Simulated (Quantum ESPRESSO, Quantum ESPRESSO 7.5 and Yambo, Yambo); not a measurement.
**Converging GW for CdCl2 (1T monolayer) in Yambo**

Wanted: a converged G0W0 gap of CdCl2 (1T monolayer), or an estimate of the limit.

Program: Quantum ESPRESSO 7.5 and Yambo 5.3.0. Level of theory: PBE and many-body steps on it, plane waves. Results are calculated unless marked as measured.

## Step 1: The structure

The cell holds 3 atoms: 1 Cd and 2 Cl. Cell: a = 3.905 Å, b = 3.905 Å, c = 15.000 Å, α = 90.0°, β = 90.0°, γ = 120.0°. Vacuum lies along c.

The structure was relaxed with PBE. The runs that relaxed it are not among those shown.

## Step 2: Empty states on the mesh, 6×6×1 mesh, 280 bands

This step: Quantum ESPRESSO 7.5; DFT, PBE, plane waves, norm-conserving pseudopotentials.

The sums over transitions need many empty states on a uniform mesh; this step solves for them.

pw.in reads:

```
&control
  calculation = 'nscf'
  prefix = 'x'
  outdir = 'o'
  pseudo_dir = 'pseudo'
/
&system
  ibrav = 0
  nat = 3
  ntyp = 2
  ecutwfc = 94.0
  nbnd = 280
  force_symmorphic = .true.
/
&electrons
  conv_thr = 1e-9
  electron_maxstep = 80
  diago_full_acc = .true.
  diago_thr_init = 5e-6
/
ATOMIC_SPECIES
  Cd 112.41 Cd.upf
  Cl 35.45 Cl.upf
CELL_PARAMETERS angstrom
  3.9047437876 0.0000000001 0.0000000000
  -1.9523718939 3.3816073153 0.0000000000
  0.0000000000 0.0000000000 15.0000000000
ATOMIC_POSITIONS crystal
  Cd 0.0000000000 0.0000000000 0.5000000000
  Cl 0.3333333333 0.6666666667 0.5957661243
  Cl 0.6666666667 0.3333333333 0.4042338757
K_POINTS automatic
  6 6 1 0 0 0
```

Started as:

```console
OMP_NUM_THREADS=1 mpirun -n 4 pw.x -nk 4 -in pw.in > pw.out
```

The program printed:

```text
Program PWSCF v.7.5 starts

     This program is part of the open-source Quantum ESPRESSO suite
     for quantum simulation of materials; please cite
         "P. Giannozzi et al., J. Phys.:Condens. Matter 21 395502 (2009);
         "P. Giannozzi et al., J. Phys.:Condens. Matter 29 465901 (2017);
         "P. Giannozzi et al., J. Chem. Phys. 152 154105 (2020);
     in publications or presentations arising from this work. More details at

     Atomic positions and unit cell read from directory:
     o/x.save/

     Message from routine setup:
[...]
k =-0.0000 0.3849 0.0000 ( 20584 PWs)   bands (ev):

[...]
[... 23 further rows ...]
    66.5505  66.5572  66.9206  67.1131  67.1269  67.5660  67.5956  67.6653
    68.0042  68.0346  68.3075  68.5488  68.6272  68.9021  68.9467  68.9663

          k = 0.0000-0.5774 0.0000 ( 20568 PWs)   bands (ev):

     [... further k-points ...]

     highest occupied, lowest unoccupied level (ev):    -3.5903    0.3131

     XML data file, pseudopotentials, collected wavefunctions

=------------------------------------------------------------------------------=
   JOB DONE.
=------------------------------------------------------------------------------=
```

Wall time 3 min (4 MPI ranks of Arm Neoverse V1, shared host); peak memory 2.2 GiB; 12 min of CPU time.

This step gave:

- gap: 3.903 eV
- k of the valence top: 0, 0, 0
- k of the conduction bottom: 0, 0, 0
- least direct gap: 3.903 eV
- k points computed: 7
- lowest point of the top converged band, above the valence top: 70.5455 eV

On this mesh the gap is 3.903 eV.

The density comes from a self-consistent run that is not shown.

## Step 3: Conversion and set-up

This step: Yambo 5.3.0; conversion and set-up on PBE, plane waves, norm-conserving pseudopotentials.

The states are converted to the many-body program's format and the q mesh is built.

Started as:

```console
(cd o/x.save; p2y > p2y.log; mv SAVE ../..); yambo > setup.log
```

The program printed:

```text
 Yambo, version 5.3.0

 [02] CORE Variables Setup
 =========================

  [02.01] Unit cells
  ==================

  Cell kind             :  HCP
  Atoms in the cell     :  Cd  Cl
  number of Cd atoms    :  1
  number of Cl atoms    :  2

  List of atomic masses
  Mass of Cd    :  112.4100
  Mass of Cl    :  35.45000

  List of atomic coordinates    : [cc]
  Cd1       :   0.00000   0.00000  14.17295  order 1
  Cl1       : -0.49493E-09   4.2602       16.888      order 2
  Cl2       :   3.68945   2.13010  11.45837  order 3

[...]
BZ  Q-points                                      :   36

 K/Q-points units:
 rlu = crystal or reduced units; cc = cartesian coordinates; iku = interal k-units

 Q [1]          [rlu]:  0.000000  0.000000  0.000000
 Q [2]          [rlu]: -0.19982E-16  0.16667       0.0000
 Q [3]          [rlu]: -0.39965E-16  0.33333       0.0000
 Q [4]          [rlu]:  0.59947E-16 -0.50000       0.0000
 Q [5]          [rlu]:  0.166667  0.166667  0.000000
 Q [6]          [rlu]:  0.166667  0.333333  0.000000
 Q [7]          [rlu]:  0.333333  0.333333  0.000000

  [03.01] X indexes
  =================

   [03.01.01] Sigma indexes
   ========================

 [06] Game Over & Game summary
```

## Step 4: 71 bands, 95.2 eV

Now the one-shot GW correction: screening in the RPA, then the self-energy of the levels asked for.

This step: G0W0 on PBE, plane waves, norm-conserving pseudopotentials.

gw1.in reads:

```
HF_and_locXC
gw0
dyson
ppa
em1d
rim_cut
rim_w
RandQpts= 3000000
RandGvec= 100 RL
CUTGeo= "slab z"
RandGvecW= 9 RL
EXXRLvcs= 94 Ry
VXCRLvcs= 376 Ry
Chimod= "HARTREE"
% BndsRnXp
 1 | 71 |
%
NGsBlkXp= 7 Ry
% LongDrXp
 1 | 1 | 0 |
%
% GbndRnge
 1 | 71 |
%
DysSolver= "n"
ExtendOut
PPAPntXp= 27.21138 eV
% QPkrange
 1 | 1 | 16 | 19 |
%
```

Started as:

```console
OMP_NUM_THREADS=1 mpirun -n 4 yambo -F gw1.in -J gw1 -C gw1 > gw1.log
```

The program printed:

```text
 Yambo, version 5.3.0

 [02] CORE Variables Setup
 =========================

  [... cell, symmetries and grids as in the set-up ...]

  [02.05] Energies & Occupations
  ==============================

  [X] === General ===
  [X] Electronic Temperature                        :  0.000000  0.000000 [eV K]
  [X] Bosonic    Temperature                        :  0.000000  0.000000 [eV K]
  [X] Finite Temperature mode                       : no
  [X] El. density                                   :  0.17166E+24 [cm-3]
  [X] Fermi Level                                   : -3.590324 [eV]

  [X] === Gaps and Widths ===
  [X] Conduction Band Min                           :  3.903396 [eV]
  [X] Valence Band Max                              :  0.000000 [eV]
  [X] Filled Bands                                  :  17
  [X] Empty Bands                                   :   18  280
  [X] Direct Gap                                    :  3.903396 [eV]
  [X] Direct Gap localized at k                     :  1
  [X] Indirect Gap                                  :  3.903396 [eV]
  [X] Indirect Gap between kpts                     :  1  1
  [X] Last valence band width                       :  0.214934 [eV]
  [X] 1st conduction band width                     :  1.400817 [eV]

 [03] Transferred momenta grid and indexing
 ==========================================

 IBZ Q-points                                      :   7
 BZ  Q-points                                      :   36

 K/Q-points units:
 rlu = crystal or reduced units; cc = cartesian coordinates; iku = interal k-units

 Q [1]          [rlu]:  0.000000  0.000000  0.000000
 Q [2]          [rlu]: -0.19982E-16  0.16667       0.0000
 Q [3]          [rlu]: -0.39965E-16  0.33333       0.0000
 Q [4]          [rlu]:  0.59947E-16 -0.50000       0.0000
 Q [5]          [rlu]:  0.166667  0.166667  0.000000
 Q [6]          [rlu]:  0.166667  0.333333  0.000000
 Q [7]          [rlu]:  0.333333  0.333333  0.000000

 [04] Coloumb potential Random Integration (RIM)
 ===============================================

 Performing RIM of v_slab

  [04.01] RIM initialization
  ==========================

  * Diagonal components only detected *

  8 x (sBL volume)        :  0.041240 [a.u.]
  sBZ random points       :  3000000
  Points outside the sBZ  :  24000829
  RL volume               :  0.185582 [a.u.]
  Integrated volume       :  0.185576 [a.u.]

  [04.02] RIM integrals
  =====================

  Gamma point sphere radius             :  0.038478 [a.u.]
  Points outside the sphere             :  2398884
  [Int_sBZ(q=0) 1/q^2]*(Vol_sBZ)^(-1/3) =:  7.481087
                                 should be <:  7.795600

  Summary of Coulomb integrals for non-metallic bands |Q|[au] RIM/Bare

  Q [1] 0.100000E-4 0.959655 * Q [2] 0.163873 0.993951
  Q [5] 0.283836 1.023601 * Q [3] 0.327745 1.022738
  Q [6] 0.433566 1.017396 * Q [4] 0.491618 1.014567
  Q [7] 0.567672 1.011260
  Non-periodic chartesian directions : none
  Optical renormalization            :  28.34589 [au]
  Polarizability dimension           : length

 [05] Coloumb potential CutOffslab
 =================================

 Cut directionsZ
 Slab Cutoff:Z
 Symmetry test passed : yes

 [06] Dipoles
 ============

  [06.01] Setup: observables and procedures
  =========================================

  [WARNING] [x,Vnl] slows the Dipoles computation. To neglect it rename the ns.kb_pp file

 [07] Dynamic Dielectric Matrix (PPA)
 ====================================

 [WR./gw1//ndb.pp]---------------------------------------------------------------
  Brillouin Zone Q/K grids (IBZ/BZ)                :    7   36    7   36
  RL vectors                                       :  24237 [WF]
  Coulomb cutoff potential                         : slab z
  Electronic Temperature                           :  0.000000 [K]
  Bosonic    Temperature                           :  0.000000 [K]
  PPA    diel. fun.  energies                      : Perdew, Burke & Ernzerhof(X)+Perdew, Burke & Ernzerhof(C)
  wavefunctions                                    : Perdew, Burke & Ernzerhof(X)+Perdew, Burke & Ernzerhof(C)
  Global Gauge                                     : length
  X matrix size                                    :   437
  X band range                                     :    1   71
  X e/h energy range                               : -1.000000 -1.000000 [eV]
  X Time ordering                                  : R
  X Hxc Kernel                                     : HARTREE
  X Drude frequency                                :  0.000000  0.000000
  X poles                                          :  100.0000 [o/o]
  RL vectors in the sum                            :  24237
  [r,Vnl] included                                 : yes
  Field direction                                  :  0.707107E-5  0.707107E-5   0.00000
  BZ energy Double Grid                            : no
  BZ energy DbGd points                            : 0
  BZ Q point size factor                           : -1.000000
  X Optical Averaged directions                    : none

 [08] Local Exchange-Correlation + Non-Local Fock
 ================================================

 [VXC] Plane waves :  164551
 [EXS] Plane waves :  20607

 QP @ state[ 1 ] K range:  1  1
 QP @ state[ 1 ] b range:  16  19

 [xc] Functional : Perdew, Burke & Ernzerhof(X)+Perdew, Burke & Ernzerhof(C)
 [xc] LIBXC used to calculate xc functional
  PP Number of Atomic Species                      :  2
  NLCC RL compoments                               :  164551
  PP Number of Atomic Species                      :  2
  NLCC RL compoments                               :  164551

 [xc] E_xc :  -21.15709 [Ha]
      E_xc :  -42.31419 [Ry]

  Local XC kind (lXC) : Perdew, Burke & Ernzerhof(X)+Perdew, Burke & Ernzerhof(C)
  Non-Local XC kind (nlXC) : Hartree-Fock

  Corrections @ K [1] :  [eV]
 <16|nlXC|16> = -20.33684 -0.40962E-17 <16|lXC|16> = -16.08492 -0.94515E-32
 <17|nlXC|17> = -20.33684  0.10497E-16 <17|lXC|17> = -16.08492  0.37763E-15
 <18|nlXC|18> = -7.471636 -0.18808E-18 <18|lXC|18> = -11.55464  0.83765E-27
 <19|nlXC|19> = -4.500408 -0.14342E-17 <19|lXC|19> = -8.551510  0.94408E-16

 [09] Dyson equation: Newton solver
 ==================================

  [09.01] RIM-W interpolation
  ===========================

  [WARNING] RIM-W works only for 2D semiconductors with slab cutoff
  Found compatible q grid: 2D
  q_min[ 1 ]:  0.16667      0.13143E-11   0.0000     [rlu]
   0.166667  0.083333  0.000000 [iku]
  q_min[ 2 ]:  0.19982E-16  0.16667       0.0000     [rlu]
  -0.49286E-11  0.16667       0.0000     [iku]
  G-vectors :   9
  G-vectors loaded:   61
  Number of interpolated frequencies:  2

  Evaluating coefficients q = 0
  Evaluating coefficients q = 0

  [09.02] RIM-W integrals
  =======================

  8 x (sBL volume)        :  0.041240 [a.u.]
  sBZ random points       :  3000000
  Points outside the sBZ  :  24000829
  RL volume               :  0.185582 [a.u.]
  Integrated volume       :  0.185576 [a.u.]

  [09.03] RIM integrals
  =====================

  Comparison between head Wc = W - v averages: < Wc > [au] RIM-W/RIM

   < -Wc [Q = 1] > 0.148737E-1 0.859968E-5 * < -Wc [Q = 2] > 0.003564 0.003436
   < -Wc [Q = 3] > 0.737536E-3 0.726285E-3 * < -Wc [Q = 4] > 0.262920E-3 0.260389E-3
   < -Wc [Q = 5] > 0.001048 0.001030 * < -Wc [Q = 6] > 0.368233E-3 0.364886E-3
   < -Wc [Q = 7] > 0.182829E-3 0.182042E-3

  Comparison between head Wc = W - v averages: < Wc > [au] RIM-W/RIM

   < -Wc [G = 1,G`=0] > 0.148737E-1 0.859968E-5 * < -Wc [G = 2,G`=0] >-0.001306 0.000000
   < -Wc [G = 3,G`=0] >-0.001306 0.000000 * < -Wc [G = 4,G`=0] > 0.202912E-4  0.00000
   < -Wc [G = 5,G`=0] > 0.202963E-4  0.00000 * < -Wc [G = 6,G`=0] > 0.781391E-4  0.00000
   < -Wc [G = 7,G`=0] > 0.781342E-4  0.00000 * < -Wc [G = 8,G`=0] >-0.199967E-4  0.00000
   < -Wc [G = 9,G`=0] >-0.199965E-4  0.00000

 [10] G0W0 (W PPA)
 =================

 [  GW  ] Bands range     :    1   71
 [GW/PPA] G damping       :  0.100000 [eV]

 QP @ state[ 1 ] K range:  1  1
 QP @ state[ 1 ] b range:  16  19

  Sc/G bands                                       :    1   71
  Sc/G damping                                     :  0.100000 ev
  Sc bands terminator                              : no
  Sx RL components                                 :  20607

  QP @ state[ 1 ] K range                          :  1  1
  QP @ state[ 1 ] b range                          :  16  19
  GF energies kind                                 : Perdew, Burke & Ernzerhof(X)+Perdew, Burke & Ernzerhof(C)
  GF WF`s kind                                     : Perdew, Burke & Ernzerhof(X)+Perdew, Burke & Ernzerhof(C)
  Xs energies kind                                 : Perdew, Burke & Ernzerhof(X)+Perdew, Burke & Ernzerhof(C)
  Xs WF`s kind                                     : Perdew, Burke & Ernzerhof(X)+Perdew, Burke & Ernzerhof(C)

 [14] Game Over & Game summary
```

This step gave:

| Property | Result |
| --- | --- |
| G0W0 gap on the points computed | 6.921 eV |
| starting gap on the mesh | 3.903 eV |
| k of the valence top | 0, 0, 0 |
| k of the conduction bottom | 0, 0, 0 |
| least direct G0W0 gap on the computed points | 6.921 eV |
| Z at the valence top | 0.8049 |
| Z at the conduction bottom | 0.8508 |

The gap on the mesh goes from 3.90 eV to 6.92 eV, a correction of +3.02 eV.

(Continued in part 2 of 2.)

[Paths, hosts, dates, memory and timing lines, banners, echoed tables and standing remarks are left out of the program output.]

[Logs are printed without paths, hosts, clocks, repeated set-up lines and the standing remarks that a program may print on its own settings, such as how far it seeks lower states.]

[Runs of the session that timed out or met a known fault of the program may be left out.]

[Hosts, paths, dates, database ids (printed as entryN), source tags and the programs' standing remarks are cut or masked in the printed files.]
